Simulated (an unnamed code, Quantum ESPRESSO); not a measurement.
# Sr(100), 5 layers against a metal electrode, part 2 of 6

How does the Fermi level of Sr(100), 5 layers move as charge is added against a counter-electrode?

Quantum ESPRESSO 7.5; plane-wave DFT, LDA, GBRV ultrasoft pseudopotentials; geometry by the unnamed code with PAW datasets.

So far. Step 2 (Geometry from the unnamed code):  Held were the atoms numbered 1, 2 and 3; the forces quoted are those on the free ones.

## (3) Ground state: charge -0.0554 e

ESM with bc3 puts vacuum below and a metal electrode at the cell's upper end, z = c/2, which holds the counter charge and sets the zero of potential. tot_charge counts missing electrons, so a negative value adds electrons. The energies and forces that the log prints for charged cells are not used here.

Level of this step: plane-wave DFT, LDA, GBRV ultrasoft pseudopotentials (Quantum ESPRESSO 7.5).

Input file q0.in:

```
&control
  prefix = 'q0'
  outdir = './out'
  pseudo_dir = './pseudo'
  calculation = 'scf'
  tprnfor = .true.
/
&system
  ibrav = 0
  nat = 5
  ntyp = 1
  ecutwfc = 40
  ecutrho = 200
  occupations = 'smearing'
  smearing = 'mv'
  degauss = 0.02
  assume_isolated = 'esm'
  esm_bc = 'bc3'
  tot_charge = -0.0554
/
&electrons
  conv_thr = 1e-08
  mixing_beta = 0.4
  electron_maxstep = 120
  mixing_mode = 'local-TF'
/
ATOMIC_SPECIES
  Sr  87.6200  sr_lda_v1.uspp.F.UPF
CELL_PARAMETERS angstrom
  4.29920922960000 0.00000000000000 0.00000000000000
  0.00000000000000 4.29920922960000 0.00000000000000
  0.00000000000000 0.00000000000000 27.16000000000000
ATOMIC_POSITIONS crystal
  Sr  0.000000000000 0.000000000000 -0.165647098855
  Sr  0.500000000000 0.500000000000 -0.053717791055
  Sr  0.000000000000 0.000000000000 0.058211516745
  Sr  0.500000000000 0.500000000000 0.168108804200
  Sr  0.000000000000 0.000000000000 0.276103652610
K_POINTS automatic
  6 6 1 0 0 0
```

Run with:

```bash
OMP_NUM_THREADS=1 mpirun -n 4 pw.x -nk 2 -in q0.in > q0.out
```

Output:

```text
Program PWSCF v.7.5 starts
[citation notice left out]

     Parallel version (MPI & OpenMP), running on       4 processor cores
     Number of MPI processes:                 4
     Threads/MPI process:                     1

     MPI processes distributed on     1 nodes
[...]
Current dimensions of program PWSCF are:
     Max number of different atomic species (ntypx) = 10
     Max number of k-points (npk) =  40000
     Max angular momentum in pseudopotentials (lmaxx) =  4
     Message from routine setup:
     using ibrav=0 with symmetry is DISCOURAGED, use correct ibrav instead

     K-points division:     npool     =       2
     R & G space division:  proc/nbgrp/npool/nimage =       2
     Subspace diagonalization in iterative solution of the eigenvalue problem:
     a serial algorithm will be used

     Parallelization info
     --------------------
     sticks:   dense  smooth     PW     G-vecs:    dense   smooth      PW
     Min         524     422    120                80936    57968    9222
     Max         525     423    121                80943    57979    9251
     Sum        1049     845    241               161879   115947   18473

     Using Slab Decomposition

     bravais-lattice index     =            0
     lattice parameter (alat)  =       8.1243  a.u.
     unit-cell volume          =    3387.6890 (a.u.)^3
     number of atoms/cell      =            5
     number of atomic types    =            1
     number of electrons       =        50.06
     number of Kohn-Sham states=           30
     kinetic-energy cutoff     =      40.0000  Ry
     charge density cutoff     =     200.0000  Ry
     scf convergence threshold =      1.0E-08
     mixing beta               =       0.4000
     number of iterations used =            8  local-TF  mixing
     Exchange-correlation= SLA  PZ   NOGX NOGC
                           (   1   1   0   0   0   0   0)

     Effective Screening Medium Method
     =================================
     Boundary Conditions: Vacuum-Slab-Metal
     total charge in unit cell        =  -0.0554
     grid points for fit at edges     =        4

     celldm(1)=   8.124328  celldm(2)=   0.000000  celldm(3)=   0.000000
     celldm(4)=   0.000000  celldm(5)=   0.000000  celldm(6)=   0.000000

     crystal axes: (cart. coord. in units of alat)
               a(1) = (   1.000000   0.000000   0.000000 )
               a(2) = (   0.000000   1.000000   0.000000 )
               a(3) = (   0.000000   0.000000   6.317441 )

     reciprocal axes: (cart. coord. in units 2 pi/alat)
               b(1) = (  1.000000  0.000000  0.000000 )
               b(2) = (  0.000000  1.000000  0.000000 )
               b(3) = (  0.000000  0.000000  0.158292 )

     PseudoPot. # 1 for Sr read from file:
     ./pseudo/sr_lda_v1.uspp.F.UPF
     Pseudo is Ultrasoft + core correction, Zval = 10.0
     Generated by new atomic code, or converted to UPF format
     Using radial grid of  883 points,  6 beta functions with:
                l(1) =   0
                l(2) =   0
                l(3) =   1
                l(4) =   1
                l(5) =   2
                l(6) =   2
     Q(r) pseudized with  6 coefficients,  rinner =    1.400   1.400   1.400
                                                       1.400   1.400

     atomic species   valence    mass     pseudopotential
     Sr               10.00    87.62000     Sr( 1.00)

      8 Sym. Ops. (no inversion) found

   Cartesian axes

     site n.     atom                  positions (alat units)
         1        Sr     tau(   1) = (   0.0000000   0.0000000  -1.0464657  )
         2        Sr     tau(   2) = (   0.5000000   0.5000000  -0.3393590  )
         3        Sr     tau(   3) = (   0.0000000   0.0000000   0.3677478  )
         4        Sr     tau(   4) = (   0.5000000   0.5000000   1.0620174  )
         5        Sr     tau(   5) = (   0.0000000   0.0000000   1.7442685  )

     number of k points=    10  Marzari-Vanderbilt smearing, width (Ry)=  0.0200
                       cart. coord. in units 2pi/alat
        k(    1) = (   0.0000000   0.0000000   0.0000000), wk =   0.0555556
        k(    2) = (   0.0000000   0.1666667   0.0000000), wk =   0.2222222
        k(    3) = (   0.0000000   0.3333333   0.0000000), wk =   0.2222222
        k(    4) = (   0.0000000  -0.5000000   0.0000000), wk =   0.1111111
        k(    5) = (   0.1666667   0.1666667   0.0000000), wk =   0.2222222
        k(    6) = (   0.1666667   0.3333333   0.0000000), wk =   0.4444444
        k(    7) = (   0.1666667  -0.5000000   0.0000000), wk =   0.2222222
        k(    8) = (   0.3333333   0.3333333   0.0000000), wk =   0.2222222
        k(    9) = (   0.3333333  -0.5000000   0.0000000), wk =   0.2222222
        k(   10) = (  -0.5000000  -0.5000000   0.0000000), wk =   0.0555556

     Dense  grid:   161879 G-vectors     FFT dimensions: (  40,  40, 240)

     Smooth grid:   115947 G-vectors     FFT dimensions: (  36,  36, 216)

     Check: negative core charge=   -0.000001

     Initial potential from superposition of free atoms

     starting charge      49.8648, renormalised to      50.0554

     negative rho (up, down):  3.088E-01 0.000E+00
     Starting wfcs are   65 randomized atomic wfcs

     Self-consistent Calculation

     iteration #  1     ecut=    40.00 Ry     beta= 0.40
     Davidson diagonalization with overlap
     ethr =  1.00E-02,  avg # of iterations =  2.0

     negative rho (up, down):  3.187E-01 0.000E+00

     total energy              =    -350.80901767 Ry
     estimated scf accuracy    <      16.73364831 Ry

     iteration #  2     ecut=    40.00 Ry     beta= 0.40
[...]
negative rho (up, down):  3.179E-01 0.000E+00

[...]
total energy              =    -350.91597257 Ry
     estimated scf accuracy    <       1.85157113 Ry

     iteration #  3     ecut=    40.00 Ry     beta= 0.40
[...]
negative rho (up, down):  3.165E-01 0.000E+00

[...]
total energy              =    -350.89954149 Ry
     estimated scf accuracy    <       1.05866149 Ry

     iteration #  4     ecut=    40.00 Ry     beta= 0.40
[...]
negative rho (up, down):  3.143E-01 0.000E+00

[...]
total energy              =    -350.72856460 Ry
[...]
total energy              =    -351.15549527 Ry
     estimated scf accuracy    <       4.34390466 Ry

     iteration #  9     ecut=    40.00 Ry     beta= 0.40
[...]
negative rho (up, down):  3.155E-01 0.000E+00

[...]
total energy              =    -350.95428354 Ry
     estimated scf accuracy    <       5.55690670 Ry

     iteration # 10     ecut=    40.00 Ry     beta= 0.40
[...]
negative rho (up, down):  3.175E-01 0.000E+00

[...]
total energy              =    -350.80664047 Ry
     estimated scf accuracy    <       2.36176018 Ry

     iteration # 11     ecut=    40.00 Ry     beta= 0.40
[...]
negative rho (up, down):  3.173E-01 0.000E+00

[...]
total energy              =    -350.92799560 Ry
     estimated scf accuracy    <       0.44227072 Ry

     iteration # 12     ecut=    40.00 Ry     beta= 0.40
[...]
negative rho (up, down):  3.193E-01 0.000E+00

[...]
total energy              =    -350.97917783 Ry
     estimated scf accuracy    <       0.10566340 Ry

[... 26 further iterations ...]
     iteration # 39     ecut=    40.00 Ry     beta= 0.40
[...]
c_bands:  2 eigenvalues not converged
     c_bands:  1 eigenvalues not converged
     c_bands:  3 eigenvalues not converged
     c_bands:  1 eigenvalues not converged
[...]
negative rho (up, down):  3.206E-01 0.000E+00

[...]
total energy              =    -350.97492117 Ry
     estimated scf accuracy    <       0.00000143 Ry

     iteration # 40     ecut=    40.00 Ry     beta= 0.40
[...]
c_bands:  1 eigenvalues not converged
     c_bands:  1 eigenvalues not converged
[...]
negative rho (up, down):  3.206E-01 0.000E+00

[...]
total energy              =    -350.97480968 Ry
     estimated scf accuracy    <       0.00000114 Ry

     iteration # 41     ecut=    40.00 Ry     beta= 0.40
[...]
c_bands:  1 eigenvalues not converged
[...]
negative rho (up, down):  3.206E-01 0.000E+00

[...]
total energy              =    -350.97482811 Ry
     estimated scf accuracy    <       0.00000071 Ry

     iteration # 42     ecut=    40.00 Ry     beta= 0.40
[...]
negative rho (up, down):  3.206E-01 0.000E+00

[...]
total energy              =    -350.97483242 Ry
     estimated scf accuracy    <       0.00000022 Ry

     iteration # 43     ecut=    40.00 Ry     beta= 0.40
[...]
negative rho (up, down):  3.206E-01 0.000E+00

[...]
total energy              =    -350.97483519 Ry
     estimated scf accuracy    <       0.00000009 Ry

     iteration # 44     ecut=    40.00 Ry     beta= 0.40
[...]
negative rho (up, down):  3.206E-01 0.000E+00

[...]
total energy              =    -350.97483243 Ry
     estimated scf accuracy    <       0.00000003 Ry

     iteration # 45     ecut=    40.00 Ry     beta= 0.40
[...]
c_bands:  1 eigenvalues not converged
[...]
negative rho (up, down):  3.206E-01 0.000E+00

[...]
total energy              =    -350.97482423 Ry
     estimated scf accuracy    <       0.00000001 Ry

     iteration # 46     ecut=    40.00 Ry     beta= 0.40
[...]
c_bands:  2 eigenvalues not converged
[...]
negative rho (up, down):  3.206E-01 0.000E+00

[...]
total energy              =    -350.97482283 Ry
     estimated scf accuracy    <       0.00000003 Ry

     iteration # 47     ecut=    40.00 Ry     beta= 0.40
[...]
negative rho (up, down):  3.206E-01 0.000E+00

[...]
total energy              =    -350.97481662 Ry
     estimated scf accuracy    <       0.00000002 Ry

     iteration # 48     ecut=    40.00 Ry     beta= 0.40
[...]
negative rho (up, down):  3.206E-01 0.000E+00

[...]
End of self-consistent calculation

          k = 0.0000 0.0000 0.0000 ( 14483 PWs)   bands (ev):

   -38.0131 -37.9520 -37.4795 -37.4401 -37.3798 -20.0477 -19.9874 -19.9341
   -19.9341 -19.8794 -19.8794 -19.5368 -19.4452 -19.4452 -19.4402 -19.3899
   -19.3899 -19.3789 -19.3347 -19.3347  -4.4448  -4.0429  -3.3889  -2.5672
    -1.8589  -0.7544  -0.5870  -0.4828  -0.4051  -0.0159

          k = 0.0000 0.1667 0.0000 ( 14475 PWs)   bands (ev):

   -38.0121 -37.9510 -37.4782 -37.4391 -37.3788 -20.0451 -19.9848 -19.9587
   -19.9320 -19.9044 -19.8772 -19.5314 -19.4827 -19.4411 -19.4284 -19.4165
   -19.3890 -19.3774 -19.3561 -19.3338  -4.1584  -3.7707  -3.1355  -2.3293
    -1.6168  -0.6378  -0.5611  -0.4253  -0.3778  -0.0710

          k = 0.0000 0.3333 0.0000 ( 14464 PWs)   bands (ev):

   -38.0100 -37.9489 -37.4757 -37.4372 -37.3768 -20.0401 -20.0071 -19.9798
   -19.9536 -19.9278 -19.8729 -19.5344 -19.5285 -19.4552 -19.4342 -19.4323
   -19.3938 -19.3878 -19.3783 -19.3319  -3.3666  -3.0395  -2.5014  -1.8202
    -1.2336  -0.9098  -0.7760  -0.4680  -0.3465  -0.0967

          k = 0.0000-0.5000 0.0000 ( 14452 PWs)   bands (ev):

   -38.0089 -37.9478 -37.4745 -37.4363 -37.3758 -20.0376 -20.0310 -19.9779
   -19.9773 -19.9257 -19.8707 -19.5584 -19.5361 -19.4708 -19.4359 -19.4275
   -19.4077 -19.3875 -19.3805 -19.3310  -2.2783  -2.2426  -2.1708  -2.0517
    -2.0027  -0.8408  -0.7180  -0.6100  -0.4781  -0.2005

          k = 0.1667 0.1667 0.0000 ( 14461 PWs)   bands (ev):

   -38.0110 -37.9499 -37.4770 -37.4381 -37.3778 -20.0425 -19.9821 -19.9571
   -19.9555 -19.9029 -19.9011 -19.5255 -19.4830 -19.4698 -19.4251 -19.4141
   -19.4106 -19.3782 -19.3556 -19.3546  -3.8789  -3.5013  -2.8794  -2.0872
    -1.3894  -0.5047  -0.4683  -0.3463  -0.3296   0.0935

          k = 0.1667 0.3333 0.0000 ( 14453 PWs)   bands (ev):

   -38.0089 -37.9478 -37.4746 -37.4362 -37.3757 -20.0373 -20.0044 -19.9768
   -19.9517 -19.9507 -19.8972 -19.5289 -19.5204 -19.4718 -19.4479 -19.4273
   -19.4124 -19.3934 -19.3794 -19.3540  -3.1118  -2.7802  -2.2351  -1.5462
    -0.9619  -0.8726  -0.7107  -0.4152  -0.3277  -0.0792

[...]
the Fermi energy is    -0.9165 ev

!    total energy              =    -350.97478765 Ry
     estimated scf accuracy    <          4.1E-09 Ry
     smearing contrib. (-TS)   =      -0.00631555 Ry
     internal energy E=F+TS    =    -350.96847210 Ry

     The total energy is F=E-TS. E is the sum of the following terms:
     one-electron contribution =  -17362.68702143 Ry
     hartree contribution      =    8674.88192473 Ry
     xc contribution           =     -90.15079877 Ry
     ewald contribution        =    8426.98742337 Ry

     convergence has been achieved in  48 iterations

     negative rho (up, down):  3.206E-01 0.000E+00

     Forces acting on atoms (cartesian axes, Ry/au):

     atom    1 type  1   force =     0.00000000    0.00000000    0.00895302
     atom    2 type  1   force =     0.00000000    0.00000000   -0.00218093
     atom    3 type  1   force =     0.00000000    0.00000000   -0.00116428
     atom    4 type  1   force =     0.00000000    0.00000000   -0.00000404
     atom    5 type  1   force =     0.00000000    0.00000000   -0.00578660

     Total force =     0.010943     Total SCF correction =     0.000169

[...]
=------------------------------------------------------------------------------=
   JOB DONE.
=------------------------------------------------------------------------------=
[...]
```

This step gave:

```
Fermi energy                                                   : -0.9165 eV
slope of the potential below                                   : -0.004957 eV/Å
vacuum line at the lower end of the cell, over the Fermi level : 2.681 eV
slope of the potential above                                   : -0.5336 eV/Å
vacuum line at the upper end of the cell, over the Fermi level : 0.9187 eV
```

The potential energy, planar mean oscillates, so the rows of the table below give means over windows of 3 Å about each position, cut where the curve ends. Its maxima inside the range that stand out by 2 % of the span (Å: eV): -2.9: 1.01, 0.1: 0.929, 3.1: 0.815, 6.0: 0.761, 10.3: 2.34. Its minima: -4.5: -12.5, -1.5: -12.1, 1.6: -12.1, 4.5: -12.0, 7.5: -12.4.

Electrostatic potential energy of an electron; zero at the Fermi level. Table of potential energy, planar mean by z; means over each step:

z (Å), potential energy, planar mean (eV) and a bar from the least value:
```
   -12.08        2.7 ##############################
    -9.08        2.6 ##############################
    -6.08       -0.7 ################
    -3.08       -3.8 ##
    -0.08       -3.7 ##
     2.92       -4.0 #
     5.92       -4.2 
     8.92       -1.4 ############
    11.92        1.8 ##########################
```

The run needed 48 iterations to bring the estimated error under 1e-08 Ry.

Inside the slab this potential holds the local part of the pseudopotentials, which can be repulsive at the nuclei; only its value in the vacuum has a meaning of its own.

Gauss's law asks for a slope of 180.95 q/A = -0.542 eV/Å in the gap; the run gives -0.534.

[end of part 2 of 6]

[Logs are printed without paths, hosts, clocks, repeated set-up lines and the standing remarks that a program may print on its own settings, such as how far it seeks lower states.]

[Hosts, paths, dates, database ids (printed as entryN), source tags and the programs' standing remarks are cut or masked in the printed files.]

[Maps of the electrostatic potential energy from the unnamed code leave out the sawtooth potential of an applied field or a dipole correction, so their vacuum need not be flat; planar profiles and work functions include it.]
